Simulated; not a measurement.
Records of electronic-structure calculations.

```xyz
26
Lattice="2.740 0.000 0.000 -1.370 2.373 0.000 0.000 0.000 71.872" Properties=species:S:1:pos:R:3 subject="Tc(0001) + 2 layers Re(0001) / 5.0 Å vacuum / Tc(0001) under bias" method="plane-wave DFT, PBE, PAW files; density and current solved under bias between two reservoirs (Landauer), atoms on ideal sites; PAW set dft+soft_1 (and 1 further level or step)" program="unnamed code" settings_of_one_run="cutoff 500 eV, 8×8×1 k-mesh, Fermi-Dirac occupations, smearing width 0.1 eV, lead face Tc(0001), overlayer Re(0001), overlayer layers 2, gap 5 A, plane to plane, PAW set dft+soft 1" cost="1 run, 34 min in all on 4 threads of Arm Neoverse V1, shared host (the runs of this entry)" notes="The program’s warnings: xc potential rough in thin density. Spin-orbit coupling is left out, which matters for Re." conductance_at_0_v="1.1e14 S/m²" current_density_at_minus_1_v="-7.34e13 A/m²" current_density_at_minus_0p5_v="-3.87e13 A/m²" current_density_at_0p5_v="4.31e13 A/m²" current_density_at_1_v="1.03e14 A/m²" voltage_drop_at_1_v="0.937 V"
Tc    0.000    1.582    7.000
Tc    1.370    0.791    9.199
Tc    0.000    1.582   11.398
Tc    1.370    0.791   13.597
Tc    0.000    1.582   15.796
Tc    1.370    0.791   17.995
Tc    0.000    1.582   20.194
Tc    1.370    0.791   22.393
Tc    0.000    1.582   24.592
Tc    1.370    0.791   26.791
Tc    0.000    1.582   28.990
Tc    1.370    0.791   31.189
Re    0.000    1.582   33.420
Re    1.370    0.791   35.683
Tc    1.370    0.791   40.683
Tc    0.000    1.582   42.882
Tc    1.370    0.791   45.081
Tc    0.000    1.582   47.280
Tc    1.370    0.791   49.479
Tc    0.000    1.582   51.678
Tc    1.370    0.791   53.877
Tc    0.000    1.582   56.076
Tc    1.370    0.791   58.275
Tc    0.000    1.582   60.474
Tc    1.370    0.791   62.673
Tc    0.000    1.582   64.872
```

[Logs are printed without paths, hosts, clocks, repeated set-up lines and the standing remarks that a program may print on its own settings, such as how far it seeks lower states.]

[Hosts, paths, dates, database ids (printed as entryN), source tags and the programs' standing remarks are cut or masked in the printed files.]
